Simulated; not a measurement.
# Lattice dynamics of NaF (model cell, started as layered BN type), part 2 of 3

Wanted: phonon frequencies of NaF (model cell, started as layered BN type) and what follows from them.

DFT PBEsol, scalar-relativistic, plane waves, PAW.

So far: The starting structure; Relaxation. The relaxed cell has a = 3.892, c = 4.585 Å (conventional setting).

The structure was built from a prototype and need not be the compound's stable phase.

## (3) Bringing the structure to rest

The relaxation is repeated from its end on the same settings, as a check that it has come to rest.

Contents of input.yaml:

```yaml
crystal:
  lattice:
    - [3.892162397, 3.0004e-06, 0.0]
    - [-1.946083797, 3.3707100112, 0.0]
    - [0.0, 0.0, 4.5847091543]
  atoms:
    - { symbol: Na, position: [0.3333333333, 0.6666666667, 0.25] }
    - { symbol: Na, position: [0.6666666667, 0.3333333333, 0.75] }
    - { symbol: F, position: [0.6666666667, 0.3333333333, 0.25] }
    - { symbol: F, position: [0.3333333333, 0.6666666667, 0.75] }
kpoints:
  mp_grid: { grid: [6, 6, 4] }
hamiltonian:
  xc: pbesol
scf:
  occupations: { method: gaussian, width: 0.02 }
output:
  forces: true
  stress: true
  eigenvalues: true
  write_density: true
  write_potential: true
  elf: true
  volumetric_format: npy
relax:
  adjacent_minimum: "off"
  f_tol: 0.005
  max_steps: 80
  cell: { stress_tol: 0.05 }
```

Run with:

```sh
> dft run input.yaml --threads 4 --pin off --max-ram 7168MiB --backend cpu --events-out ev --progress --plain --runs-dir out
```

Numbers of over 12 decimals in the logs are rounded to 6 here.

Log:

```text
[...]
Crystal: 4 atoms, lattice volume = 60.148 Å³
Basis set: ecut = 420 eV, 1179 PW (Γ), exchange–correlation on 54×54×64 points (8 copies of the dense FFT grid, shifted against one another)
Bands: 20, of which v1, the nominal top of the filled ones, is band 16 counted from 1 (15 counted from 0)
Symmetry: 24 space group operations
[...]
k-points: 21 of 144
[...]
--- Relaxed structure (1 steps of the walk, 1 accepted, 1 SCFs on fresh bases) ---
[...]
cell:  # Å, volume = 60.1484 Å³
    - [3.892162, 3.000444674482695e-6, 0.0]
    - [-1.946084, 3.370710, 0.0]
    - [0.0, 0.0, 4.5847091543]
  atoms:
    - { symbol: Na, position: [0.333333, 0.666667, 0.25] }
    - { symbol: Na, position: [0.666667, 0.333333, 0.750000] }
    - { symbol: F, position: [0.666667, 0.333333, 0.25] }
    - { symbol: F, position: [0.333333, 0.666667, 0.750000] }
[key lines of the parts left out:]
SCF converged after 7 iterations
Free energy (F): -4557.659417 eV
Fermi energy:    2.415554 eV
P = ⅓ Tr σ = 0.0042 GPa (0.042 kbar)
```

It took 2.8 s on 4 threads of Arm Neoverse N1, shared host; peak memory 0.31 GiB; 6.6 s of CPU time.

Little changed from the start: no atom moved by 0.005 Å and no cell edge by 0.1 %.

Numbers from this step:

| Property | Result |
| --- | --- |
| pressure | 0.004169 GPa |

In this step the volume went from 15.04 to 15.04 Å³/atom.

## (4) Relaxing to small forces for the phonons

Phonons need a cell at rest on their own settings, so the relaxation is repeated with tight tolerances on forces and stress on the k mesh and occupations of the first response run.

Contents of input.yaml:

```yaml
crystal:
  lattice:
    - [3.892162397, 3.0004e-06, 0.0]
    - [-1.9460837969, 3.3707100112, 0.0]
    - [0.0, 0.0, 4.5847091543]
  atoms:
    - { symbol: Na, position: [0.3333333333, 0.6666666667, 0.25] }
    - { symbol: Na, position: [0.6666666667, 0.3333333333, 0.75] }
    - { symbol: F, position: [0.6666666667, 0.3333333333, 0.25] }
    - { symbol: F, position: [0.3333333333, 0.6666666667, 0.75] }
kpoints:
  mp_grid: { grid: [6, 6, 4] }
hamiltonian:
  xc: pbesol
scf:
  occupations: { method: fixed }
output:
  forces: true
  stress: true
  eigenvalues: true
relax:
  adjacent_minimum: "off"
  f_tol: 0.001
  max_steps: 60
  cell: { stress_tol: 0.01 }
```

Log:

```text
[...]
Crystal: 4 atoms, lattice volume = 60.148 Å³
Basis set: ecut = 420 eV, 1179 PW (Γ), exchange–correlation on 54×54×64 points (8 copies of the dense FFT grid, shifted against one another)
Bands: 20, of which v1, the nominal top of the filled ones, is band 16 counted from 1 (15 counted from 0)
Symmetry: 24 space group operations
[...]
k-points: 21 of 144
[...]
--- Relaxed structure (1 steps of the walk, 1 accepted, 1 SCFs on fresh bases) ---
[...]
cell:  # Å, volume = 60.1484 Å³
    - [3.892162, 3.000386939393593e-6, 0.0]
    - [-1.946084, 3.370710, 0.0]
    - [0.0, 0.0, 4.5847091543]
  atoms:
    - { symbol: Na, position: [0.333333, 0.666667, 0.25] }
    - { symbol: Na, position: [0.666667, 0.333333, 0.750000] }
    - { symbol: F, position: [0.666667, 0.333333, 0.25] }
    - { symbol: F, position: [0.333333, 0.666667, 0.750000] }
[key lines of the parts left out:]
SCF converged after 9 iterations
Free energy (F): -4557.659417 eV
Fermi energy:    -0.371211 eV
P = ⅓ Tr σ = 0.0042 GPa (0.042 kbar)
```

It took 2.7 s on 4 threads; peak memory 0.32 GiB.

Little changed from the start: no atom moved by 0.005 Å and no cell edge by 0.1 %.

This step gave:

| Property | Result |
| --- | --- |
| pressure | 0.004159 GPa |

The forces vanish by symmetry and the pressure is 0.004 GPa, within the tolerances set. The cell now holds 15.04 Å³/atom.

## (5) Modes at Γ

The zone centre comes first: it holds the modes that light can see, as far as symmetry allows. The response to a homogeneous field gives the Born charges and the dielectric tensor, and its change with displacement the Raman tensors.

input.yaml, as its differences from that of step 4:

```diff
@@ -17,9 +17,7 @@
 output:
-  forces: true
-  stress: true
   eigenvalues: true
-relax:
-  adjacent_minimum: "off"
-  f_tol: 0.001
-  max_steps: 60
-  cell: { stress_tol: 0.01 }
+phonons:
+  method: dfpt
+  dielectric: true
+  rigid_motions: translations
+  raman: true
```

Log:

```text
[...]
Crystal: 4 atoms, lattice volume = 60.148 Å³
Basis set: ecut = 420 eV, 1179 PW (Γ), exchange–correlation on 54×54×64 points (8 copies of the dense FFT grid, shifted against one another)
Bands: 20, of which v1, the nominal top of the filled ones, is band 16 counted from 1 (15 counted from 0)
Symmetry: 24 space group operations
k-points: 47 of 144 (irreducible under 2 space group operations, time reversal used)
[...]
SCF iter   1: F=—  HF=-4557.670275 eV  |F-HF|=—  |Δ(HF+E_count)|=         —  Δρ=1.00e-2  dr2=3.45e-2  ethr=1.77e-3  ⟨swp⟩=4.2  Hψ=3630  notcnv=0  defer=76
[...]
SCF iter   8: F=-4557.659417 eV  HF=-4557.659417 eV  |F-HF|=3.37e-11  |Δ(HF+E_count)|=   2.54e-9  Δρ=1.49e-7  dr2=1.27e-11  ethr=1.00e-12  ⟨swp⟩=8.6  Hψ=5409  notcnv=0
SCF 1 converged in 8 iterations: F = -4557.659417 eV  dr2 = 1.27e-11
[...]
DFPT response loops at Γ: preconditioner auto → none (the input reference at scf.mixing.eps_inf says where Resta's filter doesn't serve); β = 0.50; Broyden in place of MSR1
── the response to a field inside a basis, on 6×6×4 k-points: an SCF that follows is theirs, and a resumed run solves both again ──
Bands: 17, of which v1, the nominal top of the filled ones, is band 16 counted from 1 (15 counted from 0)
k-points: 24 of 144 (irreducible under 8 space group operations)
[...]
Eigensolver: Dense (24 Hₖ)
SCF iter   1: F=—  HF=-4557.660116 eV  |F-HF|=—  |Δ(HF+E_count)|=         —  Δρ=5.69e-4  dr2=3.36e-5  ethr=1.00e-1
[...]
SCF iter   6: F=-4557.660114 eV  HF=-4557.660114 eV  |F-HF|=6.37e-12  |Δ(HF+E_count)|=  2.26e-10  Δρ=8.50e-8  dr2=2.15e-12  ethr=1.00e-12
SCF 1 converged in 6 iterations: F = -4557.660114 eV  dr2 = 2.15e-12
[...]
SCF converged after 8 iterations
Free energy (F): -4557.659417 eV
[...]
Internal energy: -4557.659417 eV  (E = F + TS)
E sigma→0 (E₀):  -4557.659417 eV
Fermi energy:    -0.371216 eV
[...]
--- Band table (eV; the first three rows and the last of 47) ---
  k-point 0: bands = [... 12 lower, -0.9600, -0.6569, -0.6569, -0.3712, 5.2023, 12.3533, 12.3699, 14.9917]
  k-point 1: bands = [... 12 lower, -0.9198, -0.7054, -0.7054, -0.6879, 5.8595, 9.6942, 15.1994, 15.1994]
  k-point 2: bands = [... 12 lower, -0.8167, -0.8167, -0.8167, -0.8167, 7.4807, 7.4807, 15.8938, 15.8938]
  k-point 46: bands = [... 12 lower, -1.1375, -0.7856, -0.6889, -0.5618, 8.4131, 10.6992, 11.2380, 13.2260]
--- Phonons (Γ-DFPT): 4 representative perturbations + reference, on 47 of 144 k-points (Σ response iterations 14) ---
  k mesh reduced under 2 symmetry operations, with k and −k counted as one. Each operation leaves every solved perturbation unchanged. A smaller set is not considered because the run solves the response to a homogeneous field
  ASR residual: 2.839e-3 → 0.000e0 eV/Å²; symmetrization residual: 1.358e-4 eV/Å²
  ASR residual per site (eV/Å²): 2.84e-3 2.84e-3 2.59e-3 2.59e-3
  Γ frequencies (cm⁻¹): 0.00 0.00 0.00 142.87 142.87 236.94 250.65 270.90 270.90 271.95 271.95 289.30
  ε∞ (high-frequency dielectric tensor):
        1.747602    -0.000000     0.000000
       -0.000000     1.747602     0.000000
        0.000000     0.000000     1.753798
  ε⁰ (static dielectric tensor: ions relaxed, cell fixed):
        3.716373    -0.000000    -0.000000
       -0.000000     3.716373     0.000000
       -0.000000     0.000000     4.354020
  ε⁰ − ε∞ (ionic part):
        1.968771    -0.000000    -0.000000
       -0.000000     1.968771     0.000000
       -0.000000     0.000000     2.600223
  softest optical mode at Γ: 142.87 cm⁻¹; the repairs (sum rule, projections) moved no ω² at Γ by more than (7.77 cm⁻¹)²
  Born effective charges Z* (e; rows j = field, columns β = displacement):
    site 0:
         0.95844   -0.00000    0.00000
        -0.00000    0.95844    0.00000
         0.00000    0.00000    1.01910
    site 1:
         0.95844   -0.00000    0.00000
        -0.00000    0.95844    0.00000
         0.00000    0.00000    1.01910
    site 2:
        -0.95844    0.00000    0.00000
         0.00000   -0.95844    0.00000
         0.00000    0.00000   -1.01910
    site 3:
        -0.95844    0.00000    0.00000
         0.00000   -0.95844    0.00000
         0.00000    0.00000   -1.01910
  Z* charge neutrality: 6.584e-5 e pre-enforcement
  k-mesh period / interband length: 18.3 Å / 0.83 Å = 22.07 at k = (0.0000, 0.0000, 0.0000), direct gap 5.574 eV — 14 or more, which is no proof of convergence
  Raman tensors (in the event stream and the table raman_tensors.tsv): an entry may err by 3.4e-4 Å², one of the second-order susceptibility by 1.2e-21 pm/V (basis, points and sum rule); their sum over the sites missed zero by 8.327e-17 Å² ahead of its enforcement
  optical modes at Γ without the LO–TO term, one row a degenerate level:
      ω (cm⁻¹)  modes    IR ((D/Å)²/amu)  static Raman (Å⁴/amu)  depolarisation
        142.87      2             0.0000                 0.0053           0.750
        236.94      1             0.0000                 0.0000               —
        250.65      1             4.6068                 0.0000               —
        270.90      2             8.1494                 0.0000               —
        271.95      2             0.0000                 0.2137           0.750
        289.30      1             0.0000                 0.0000               —
  optical modes at Γ + LO–TO along q̂ = [1.0000, 0.0000, 0.0000]:
      ω (cm⁻¹)  modes    IR ((D/Å)²/amu)  static Raman (Å⁴/amu)  depolarisation
        142.87      2             0.0000                 0.0053           0.750
        236.94      1             0.0000                 0.0000               —
        250.65      1             4.6068                 0.0000               —
        270.90      1             4.0747                 0.0000               —
        271.95      2             0.0000                 0.2137           0.750
        289.30      1             0.0000                 0.0000               —
        395.05      1             4.0747                 0.0000               —
  optical modes at Γ + LO–TO along q̂ = [0.0000, 1.0000, 0.0000]:
      ω (cm⁻¹)  modes    IR ((D/Å)²/amu)  static Raman (Å⁴/amu)  depolarisation
        142.87      2             0.0000                 0.0053           0.750
        236.94      1             0.0000                 0.0000               —
        250.65      1             4.6068                 0.0000               —
        270.90      1             4.0747                 0.0000               —
        271.95      2             0.0000                 0.2137           0.750
        289.30      1             0.0000                 0.0000               —
        395.05      1             4.0747                 0.0000               —
  optical modes at Γ + LO–TO along q̂ = [0.0000, 0.0000, 1.0000]:
      ω (cm⁻¹)  modes    IR ((D/Å)²/amu)  static Raman (Å⁴/amu)  depolarisation
        142.87      2             0.0000                 0.0053           0.750
        236.94      1             0.0000                 0.0000               —
        270.90      2             8.1494                 0.0000               —
        271.95      2             0.0000                 0.2137           0.750
        289.30      1             0.0000                 0.0000               —
        394.93      1             4.6068                 0.0000               —
```

Run time: 2.3 min. Hardware: 4 threads; peak memory 0.83 GiB.

Reading the cycles: dr2 is the Hartree energy of the density residual (eV), the measure of convergence; HF is the Harris–Foulkes estimate of the energy, which meets the free energy F at convergence.

This step gave:

```yaml
sum_rule_residual_before_enforcement: 0.002839 eV/Å²
miss_of_the_charge_sum_rule: 6.58e-5 e
point_group: 6/mmm
highest_optical_mode_at_the_zone_centre_no_lo_to_term: 289.3 cm⁻¹
lowest_optical_zone_centre_mode: 142.9 cm⁻¹
mean_high_frequency_dielectric_constant: 1.750
largest_born_charge_third_of_the_trace: 0.9786 e
mean_static_dielectric_constant: 3.929
top_of_the_zone_centre_spectrum_with_the_field: 395.1 cm⁻¹
```

Without the LO-TO term. Patterns of degenerate modes are one choice out of their space. Modes at Γ, with each element's share of the kinetic energy:

```tsv
mode	frequency (cm⁻¹)	symmetry	Na %	F %
1	0.0	acoustic	55	45
2	0.0	acoustic	55	45
3	0.0	acoustic	55	45
4	142.9	E2g	59	41
5	142.9	E2g	59	41
6	236.9	B1g	77	23
7	250.7	A2u	45	55
8	270.9	E1u	45	55
9	270.9	E1u	45	55
10	271.9	E2g	41	59
11	271.9	E2g	41	59
12	289.3	B1g	23	77
```

Displacements in mode 4 (142.9 cm⁻¹), the largest set to 1:
```
Na1  0.00  1.00  0.00
Na2  0.00 -1.00  0.00
F3   0.00  0.92  0.00
F4   0.00 -0.92  0.00
```

Displacements in mode 6 (236.9 cm⁻¹), the largest set to 1:
```
Na1  0.00  0.00  1.00
Na2  0.00  0.00 -1.00
F3   0.00  0.00 -0.60
F4   0.00  0.00  0.60
```

Optical modes at the zone centre, without and with the macroscopic field of the longitudinal modes; each column is sorted by frequency, so a row need not hold one and the same mode. Modes with and without the field, by row:

```tsv
rank among optical modes	no field (cm⁻¹)	q along (1, 0, 0) (cm⁻¹)	q along (0, 0, 1) (cm⁻¹)
1	142.9	142.9	142.9
2	142.9	142.9	142.9
3	236.9	236.9	236.9
4	250.7	250.7	270.9
5	270.9	270.9	270.9
6	270.9	271.9	271.9
7	271.9	271.9	271.9
8	271.9	289.3	289.3
9	289.3	395.1	394.9
```

Born charge (rows field, columns displacement) (e), principal values of the symmetric part by kind of site:

```tsv
atom	atoms with these values	low	middle	high	mean
Na1	2	0.96	0.96	1.02	0.98
F3	2	-1.02	-0.96	-0.96	-0.98
```

In full for Na1:

```
0.96 0.00 0.00
0.00 0.96 0.00
0.00 0.00 1.02
```

High-frequency dielectric tensor:

```
1.75 0.00 0.00
0.00 1.75 0.00
0.00 0.00 1.75
```

Static dielectric tensor (ions relaxed, fixed cell):

```
3.72 0.00 0.00
0.00 3.72 0.00
0.00 0.00 4.35
```

Transverse modes. Lines of the infrared spectrum (strongest = 100):

```tsv
position (cm⁻¹)	relative intensity
143	0.0
237	0.0
251	57
271	100
272	0.0
289	0.0
```

Activity x (w_L - w)^4 (n + 1)/w, 532 nm, 300 K; modes without the macroscopic field alone. Raman lines, with heights relative to the strongest:

```tsv
position (cm⁻¹)	relative intensity
143	7.1
237	0.0
251	0.0
271	0.0
272	100
289	0.0
```

Before it was imposed, the acoustic sum rule was missed by 0.0028 eV/Å² and the charge sum rule by 6.6e-5 e. Small misses are needed for a sound result but don't prove that mesh and cutoff are converged. The lowest optical mode is real, 143 cm⁻¹.

(Part 2 of 3 ends here.)

[Logs are printed without paths, hosts, clocks, repeated set-up lines and the standing remarks that a program may print on its own settings, such as how far it seeks lower states.]

[Hosts, paths, dates, database ids (printed as entryN), source tags and the programs' standing remarks are cut or masked in the printed files.]
